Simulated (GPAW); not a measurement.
### Geometry or basis: what sets the conductance of BN in line between two Na chains

The cell holds 16 atoms: 14 Na, 1 B and 1 N. Cell: a = 9.000 Å, b = 9.000 Å, c = 48.625 Å, α = 90.0°, β = 90.0°, γ = 90.0°. Regions: left lead, 7 atoms (7 Na); channel, 2 atoms (1 B and 1 N); right lead, 7 atoms (7 Na). Vacuum lies along a and b. The structure is stacked along c, and the current runs across the ab planes.

* method: GPAW LCAO, PAW setups; Landauer transmission from Green's functions with principal layers (ASE), zero bias (and 2 further levels or steps)
* program: GPAW 26.7.0
* settings of one run: DZP basis, PBE, grid spacing 0.18 Å, smearing width 0.1 eV, energies (-2, 2, 0.025) eV, broadening 0.0001 eV, 1×1×2 SCF mesh, 9 k-points along the leads, period 13.2 Å, temperature 300 K, bias (0.1, 0.2, 0.5, 1, 1.5, 2) V
* cost: 7 runs, 24 min in all on 1 thread of Arm Neoverse V2, shared host (the runs of this entry)
* notes: The leads kept an estimated spacing and the cell its length, so the junction may be under some tension or compression. The geometry comes from the orbital basis, which tends to overbind, and kept the symmetry of the start, so a structure of lower symmetry may lie lower. The currents use the zero-bias T(E) throughout, which holds only while the bias is small against the distance to the nearest feature.
* conductance: 0.124 G₀
* transmission at the Fermi level, mean of the spins: 0.123
* thermopower: 20.9 μV/K
* open channels of the lead there: 1

In the dzp basis the junction conducts 0.124 G₀ at 300 K, with T = 0.123 a spin at the Fermi level; the sz basis reaches that conductance within 10 %. Relaxation moved atoms by up to 0.042 Å and took the conductance from 0.121 to 0.124 G₀, as a ratio a smaller change than the step from dzp to the minimal basis.

[Hosts, paths, dates, database ids (printed as entryN), source tags and the programs' standing remarks are cut or masked in the printed files.]
